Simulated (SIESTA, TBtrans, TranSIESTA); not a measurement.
# Green-function transport: B chain with one Li atom in line (relaxed at zero bias, lead layers held), part 4 of 4

Aim: how much does the transmission of B chain with one Li atom in line (relaxed at zero bias, lead layers held) hang on the level of theory, and what does each level cost? The current runs along the third cell vector; the first and last atoms are layers of the leads.

SIESTA 5.4.2, TranSIESTA 5.4.2 and TBtrans 5.4.2; PBE, numerical atomic orbitals (DZP), PseudoDojo norm-conserving files converted to PSML; other levels are named step by step (the session's first sound run).

So far, conductance (G₀): step 5 (transmission at zero bias, case PBE, DZP) 0.0205; step 7 (transmission at zero bias, case basis TZP, energy shift 0.002 Ry) 0.0121; step 9 (T(E) at 0 V, case functional LDA) 0.0216; step 11 (transmission at zero bias, case basis SZP) 0.00801.

## (13) Transmission at zero bias, case basis SZ

This step: PBE, numerical atomic orbitals (SZ), PseudoDojo norm-conserving files converted to PSML; open system by non-equilibrium Green functions (TBtrans 5.4.2).

TBT.fdf reads:

```
TS.Voltage 0 eV
%block TBT.k
  1 0 0 0.0
  0 1 0 0.0
  0 0 1 0.0
%endblock TBT.k
%block TBT.Contour.line
  from -2.0125 eV to 2.0125 eV
  delta 0.025 eV
  method mid-rule
%endblock TBT.Contour.line
TBT.T.Bulk true
TBT.DOS.Gf true
TBT.T.Eig 3
TBT.Elecs.Eta 0.0001 eV
TBT.DOS.A true
TBT.Current.Orb true
%include DEV.fdf
```

The run is started by

```console
OMP_NUM_THREADS=1 mpirun -n 2 tbtrans TBT.fdf > sz.tbt0.out
```

What it wrote:

```text
[set-up: chosen lines alone; mixer, timer, moment and ruler lines and repeats of a warning are left out throughout]
                           *  WELCOME TO TBtrans  *
reinit: Reading from file TBT.fdf
reinit: System Label: DEV
tbt: Number of transport k-points = 1
tbt: Electronic temperature (reference)             =  300.0000 K
tbt: No applied bias
tbt:           >> Electrodes <<
tbt: >> Left
tbt:   Chemical shift                               =    0.000000 eV
tbt:   Electronic temperature                       =  300.000000 K
[...]
tbt:   Electronic temperature                       =  300.000000 K
tbt:   Electrode self-energy imaginary Eta          =  0.1000E-03 eV
ts:              >> TBtrans contour <<
 Left principal cell is perfect!
 Right principal cell is perfect!
Region (5): [A]-device
  [ 6 -- 10 ]
  [ 1 -- 5 ]
  [ 6 -- 8 ]
  [ 11 -- 15 ]
  [ 8 -- 10 ]
Region (2): [TRI] device region
tbt: [memory] sum of electrode and sparse: 85.039 kB
tbt: Estimated file size of DEV.TBT.nc: 251.070 kB
[...]
Currents (ensure entire Fermi function window):
Left -> Right, V [V] / I [A]:  0.00000     V /  0.00000     A
Left -> Right, V [V] / P [W]:  0.00000     V /  0.00000     W
```

The job ended after 0.72 s (2 MPI ranks of Arm Neoverse V1, shared host; peak memory 0.19 GiB).

One spin; set to 0 where a lead has no channel. The transmission by energy, zero at the Fermi level:

```tsv
energy (eV)	transmission
-2.000	0
-1.900	0
-1.800	0
-1.700	0
-1.600	0
-1.500	0
-1.400	0
-1.300	0
-1.200	0
-1.100	0
-1.000	0
-0.900	0
-0.800	3.8e-4
-0.700	8.8e-4
-0.600	0.00133
-0.500	0.00175
-0.400	0.00213
-0.300	0.00249
-0.200	0.00283
-0.100	0.00315
0.000	0.00346
0.100	0.00377
0.200	0.00406
0.300	0.00435
0.400	0.00464
0.500	0.00492
0.600	0.00521
0.700	0.00549
0.800	0.00577
0.900	0.00605
1.000	0.00633
1.100	0.00661
1.200	0.00688
1.300	0.00716
1.400	0.00743
1.500	0.00770
1.600	0.00796
1.700	0.00821
1.800	0.00846
1.900	0.00871
2.000	0.00894
```

The conductance is 0.00346 G0, 0.17 times that of the case PBE, DZP. The largest eigenchannels at the Fermi level pass 0.0017 and 0.0017. The thermopower is negative, since T(E) rises through the Fermi level.

## (14) Levels compared

This step: transmission of one junction over levels of basis, functional and code, with cost (SIESTA post-processed).

The levels are set side by side. They share one geometry, unless a row names other leads, so they differ by the settings that each row names.

Times from shared hosts. Ladder, by row:

```tsv
level	program	T at E_F, sum over listed spins	conductance (G0)	r.m.s. of T(E) from the first row	core-minutes, all zero-bias steps
PBE, DZP	TBtrans	0.02048	0.0205	0	1.66
basis TZP, energy shift 0.002 Ry	TBtrans	0.01206	0.01207	0.01577	5.12
functional LDA	TBtrans	0.02155	0.02157	0.001472	1.19
basis SZP	TBtrans	0.008002	0.008015	0.02664	1.33
basis SZ	TBtrans	0.003464	0.003463	0.04674	1.43
```

1e-10 stands for smaller values and for energies where a level's lead has no channel. Table of transmission by energy, zero at the Fermi level:

```tsv
energy (eV)	PBE, DZP	basis TZP, energy shift 0.002 Ry	functional LDA	basis SZP	basis SZ
-2.000	1.0e-10	1.0e-10	1.0e-10	1.0e-10	1.0e-10
-1.800	1.0e-10	1.0e-10	1.0e-10	1.0e-10	1.0e-10
-1.600	1.0e-10	1.0e-10	1.0e-10	1.0e-10	1.0e-10
-1.400	1.0e-10	1.0e-10	1.0e-10	1.0e-10	1.0e-10
-1.200	1.0e-10	1.0e-10	1.0e-10	1.0e-10	1.0e-10
-1.000	1.0e-10	1.0e-10	1.0e-10	1.0e-10	1.0e-10
-0.800	0.00250	0.00127	0.00257	0.0120	3.8e-4
-0.600	0.00620	0.00330	0.00647	0.00292	0.00133
-0.400	0.0104	0.00571	0.0109	0.00386	0.00213
-0.200	0.0151	0.00860	0.0159	0.00567	0.00283
0.000	0.0205	0.0121	0.0215	0.00800	0.00346
0.200	0.0267	0.0162	0.0280	0.0108	0.00406
0.400	0.0337	0.0210	0.0354	0.0141	0.00464
0.600	0.0417	0.0267	0.0436	0.0180	0.00521
0.800	0.0507	0.0331	0.0528	0.0224	0.00577
1.000	0.0607	0.0405	0.0629	0.0275	0.00633
1.200	0.0717	0.0488	0.0740	0.0333	0.00688
1.400	0.0837	0.0580	0.0861	0.0399	0.00743
1.600	0.0968	0.0682	0.0991	0.0474	0.00796
1.800	0.111	0.0793	0.113	0.0558	0.00846
2.000	0.126	0.0914	0.128	0.0652	0.00894
```

## (15) The junction at zero bias: weight = 0.01 and history = 6

This step: PBE, numerical atomic orbitals (DZP), PseudoDojo norm-conserving files converted to PSML; open system by non-equilibrium Green functions (TranSIESTA 5.4.2).

Changed here: weight 0.01, history 6. The mixing changes the road to self-consistency and should leave the result alone.

DEV.fdf reads:

```
SystemLabel DEV
NumberOfAtoms 15
NumberOfSpecies 2
%block ChemicalSpeciesLabel
  1 5 B
  2 3 Li
%endblock ChemicalSpeciesLabel
LatticeConstant 1.0 Ang
%block LatticeVectors
  9.000000 0.000000 0.000000
  0.000000 9.000000 0.000000
  0.000000 0.000000 24.459200
%endblock LatticeVectors
AtomicCoordinatesFormat Ang
%block AtomicCoordinatesAndAtomicSpecies
  4.500000 4.500000 0.775000 1
  4.500000 4.500000 2.325000 1
  4.500000 4.500000 3.875000 1
  4.500000 4.500000 5.425000 1
  4.500000 4.500000 6.975000 1
  4.500000 4.500000 8.516991 1
  4.500000 4.500000 10.139298 1
  4.500000 4.500000 12.229600 2
  4.500000 4.500000 14.319904 1
  4.500000 4.500000 15.942210 1
  4.500000 4.500000 17.484200 1
  4.500000 4.500000 19.034200 1
  4.500000 4.500000 20.584200 1
  4.500000 4.500000 22.134200 1
  4.500000 4.500000 23.684200 1
%endblock AtomicCoordinatesAndAtomicSpecies
XC.Functional GGA
XC.Authors PBE
PAO.BasisSize DZP
PAO.EnergyShift 0.01 Ry
PAO.SplitNorm 0.15
Mesh.Cutoff 300 Ry
ElectronicTemperature 300 K
Spin non-polarized
MaxSCFIterations 200
SCF.MustConverge true
SCF.DM.Tolerance 0.002
SCF.H.Tolerance 0.03 eV
TS.SCF.DM.Tolerance 0.0001
TS.SCF.H.Tolerance 2.205e-04 Ry
SCF.Mixer.Method Pulay
SCF.Mixer.Weight 0.01
SCF.Mixer.History 6
WriteMullikenPop 1
PAO.Polarization.NonPerturbative true
%block kgrid.MonkhorstPack
  1 0 0 0.0
  0 1 0 0.0
  0 0 7 0.0
%endblock kgrid.MonkhorstPack
%block TS.Elecs
  Left
  Right
%endblock TS.Elecs
%block TS.Elec.Left
  HS ELEC.TSHS
  chemical-potential Left
  semi-inf-direction -A3
  electrode-position 1
  bulk true
  Eta 0.0001 eV
  Out-of-core true
  tbt.Out-of-core false
%endblock TS.Elec.Left
%block TS.Elec.Right
  HS ELEC.TSHS
  chemical-potential Right
  semi-inf-direction +A3
  electrode-position end -1
  bulk true
  Eta 0.0001 eV
  Out-of-core true
  tbt.Out-of-core false
%endblock TS.Elec.Right
%block TS.ChemPots
  Left
  Right
%endblock TS.ChemPots
%block TS.ChemPot.Left
  mu V/2
  contour.eq
    begin
      C-Left
      T-Left
    end
%endblock TS.ChemPot.Left
%block TS.Contour.C-Left
  part circle
  from -70.0 eV + V/2 to -10 kT + V/2
  points 40
  method g-legendre
%endblock TS.Contour.C-Left
%block TS.Contour.T-Left
  part tail
  from prev to inf
  points 10
  method g-fermi
%endblock TS.Contour.T-Left
%block TS.ChemPot.Right
  mu -V/2
  contour.eq
    begin
      C-Right
      T-Right
    end
%endblock TS.ChemPot.Right
%block TS.Contour.C-Right
  part circle
  from -70.0 eV - V/2 to -10 kT - V/2
  points 40
  method g-legendre
%endblock TS.Contour.C-Right
%block TS.Contour.T-Right
  part tail
  from prev to inf
  points 10
  method g-fermi
%endblock TS.Contour.T-Right
TS.Elecs.Neglect.Principal true
TS.Contours.Eq.Pole 2.5 eV
%block TS.Contours.nEq
  neq
%endblock TS.Contours.nEq
%block TS.Contour.nEq.neq
  part line
  from -|V|/2 - 5 kT to |V|/2 + 5 kT
  delta 0.02 eV
  method mid-rule
%endblock TS.Contour.nEq.neq
SaveElectrostaticPotential true
DM.UseSaveDM true
SolutionMethod transiesta
TS.Voltage 0 eV
TS.SCF.dQ.Converge false
TS.Contours.nEq.Eta 0.005 eV
```

The run is started by

```console
OMP_NUM_THREADS=1 mpirun -n 2 siesta DEV.fdf > dzp.v0.scf0.out
```

What it wrote:

```text
[...]
initatomlists: Number of atoms, orbitals, and projectors:     15   188   120
siesta: k-grid: Number of k-points = 4
ts: Voltage                                         =    0.0000 Volts
Attempting to read DM, EDM from TSDE file... Failed...
Attempting to read DM from file... Failed...
InitMesh: MESH = 96 x 96 x 256 = 2359296
[...]
iscf     Eharris(eV)        E_KS(eV)     FreeEng(eV)     dDmax    Ef(eV) dHmax(eV)
[...]
ts-scf:   17    -1797.506178    -1797.505251    -1797.505251  0.000133 -5.523935  0.004338
[...]
ts-q:    13.438    13.765     1.380    13.765     1.380 -0.304E-02
ts-scf:   20    -1797.514564    -1797.513996    -1797.513996  0.000065 -5.523935  0.000777
[...]
SCF Convergence by DM+H criterion
max |DM_out - DM_in|         :     0.0000654895
max |H_out - H_in|      (eV) :     0.0007773415
     Q(TS) - Q(dev)          :    -0.0030369240
SCF cycle converged after 20 iterations
Total charge                  [Q]  :     44.99696
Excess charge                [dQ]  : -3.03692E-03
siesta:         Total =   -1283.611855
siesta:         Fermi =      -5.523935
dhscf: Vacuum level (max, mean) =   -0.143037   -0.209741 eV
Job completed
```

The job ended after 67 s (2 MPI ranks; peak memory 0.74 GiB).

The open region is not held to a fixed charge; it ends 0.0030 electron under neutrality, which is small.

## (16) T(E) at 0 V: weight = 0.01 and history = 6

This step: PBE, numerical atomic orbitals (DZP), PseudoDojo norm-conserving files converted to PSML; open system by non-equilibrium Green functions (TBtrans 5.4.2).

TBT.fdf is that of step 13.

The run is started by

```console
OMP_NUM_THREADS=1 mpirun -n 2 tbtrans TBT.fdf > dzp.v0.tbt0.out
```

What it wrote:

```text
[set-up: chosen lines alone; mixer, timer, moment and ruler lines and repeats of a warning are left out throughout]
                           *  WELCOME TO TBtrans  *
reinit: Reading from file TBT.fdf
reinit: System Label: DEV
tbt: Number of transport k-points = 1
tbt: Electronic temperature (reference)             =  300.0000 K
tbt: No applied bias
tbt:           >> Electrodes <<
tbt: >> Left
tbt:   Chemical shift                               =    0.000000 eV
tbt:   Electronic temperature                       =  300.000000 K
[...]
tbt:   Electronic temperature                       =  300.000000 K
tbt:   Electrode self-energy imaginary Eta          =  0.1000E-03 eV
ts:              >> TBtrans contour <<
 Left principal cell is perfect!
 Right principal cell is perfect!
Region (5): [A]-device
  [ 6 -- 10 ]
  [ 1 -- 5 ]
  [ 6 -- 8 ]
  [ 11 -- 15 ]
  [ 8 -- 10 ]
Region (2): [TRI] device region
tbt: [memory] sum of electrode and sparse: 827.859 kB
tbt: Estimated file size of DEV.TBT.nc: 1.997 MB
[...]
Currents (ensure entire Fermi function window):
Left -> Right, V [V] / I [A]:  0.00000     V /  0.00000     A
Left -> Right, V [V] / P [W]:  0.00000     V /  0.00000     W
```

It took 2.8 s on 2 MPI ranks; peak memory 0.2 GiB.

One spin; set to 0 where a lead has no channel. Transmission against energy, zero at the Fermi level:

```tsv
energy (eV)	transmission
-2.000	0
-1.900	0
-1.800	0
-1.700	0
-1.600	0
-1.500	0
-1.400	0
-1.300	0
-1.200	0
-1.100	0
-1.000	0
-0.900	7.9e-4
-0.800	0.00250
-0.700	0.00430
-0.600	0.00619
-0.500	0.00820
-0.400	0.0103
-0.300	0.0126
-0.200	0.0151
-0.100	0.0177
0.000	0.0205
0.100	0.0234
0.200	0.0266
0.300	0.0301
0.400	0.0337
0.500	0.0376
0.600	0.0417
0.700	0.0460
0.800	0.0507
0.900	0.0555
1.000	0.0606
1.100	0.0660
1.200	0.0716
1.300	0.0775
1.400	0.0837
1.500	0.0900
1.600	0.0967
1.700	0.104
1.800	0.111
1.900	0.118
2.000	0.126
```

The conductance is 0.0205 G0, within 0.5 % of that of the case PBE, DZP. The largest eigenchannels at the Fermi level pass 0.010 and 0.010. The thermopower is negative, since T(E) rises through the Fermi level.

## (17) What came out

* conductance, PBE, DZP: 0.0205 G₀
* conductance, basis TZP, energy shift 0.002 Ry: 0.0121 G₀
* conductance, functional LDA: 0.0216 G₀
* conductance, basis SZP: 0.00801 G₀
* conductance, basis SZ: 0.00346 G₀
* conductance, weight 0.01, history 6: 0.0205 G₀
* largest force component left on a free atom in the relaxation shown, at its settings: 0.00846 eV/Å

What this shows: The conductance is 0.0205 G0 by PBE, DZP and spans 0.00346 (basis SZ) to 0.0216 G0 (functional LDA) over the 5 levels of the ladder counted here; side tests aren't counted. So the choice decides the result. In the case PBE, DZP the junction passes 1.0 % of what the lead's channels allow, which is tunnelling. Among rungs that give a conductance the cost spans 1.2 to 5.1 core-minutes on shared hosts, where costs within about 30 % count as alike and the number of cycles enters too; among the ladder's rungs the cheapest within 10 % of the conductance by PBE, DZP is functional LDA, a match at the Fermi level that need not hold over the whole curve. The leads are evenly spaced chains of single atoms, an idealisation: real ones can dimerise or buckle, and some carry moments. Of the session's 20 records, 5 are not shown: repeated electrode runs and relaxations, cycles of the same form as earlier ones, some side tests of settings, or summaries that rest on unsound runs.

[Logs are printed without paths, hosts, clocks, repeated set-up lines and the standing remarks that a program may print on its own settings, such as how far it seeks lower states.]

[Hosts, paths, dates, database ids (printed as entryN), source tags and the programs' standing remarks are cut or masked in the printed files.]

[The hand estimate by Mott's formula is printed only where it lies within 25 % of the full integral.]
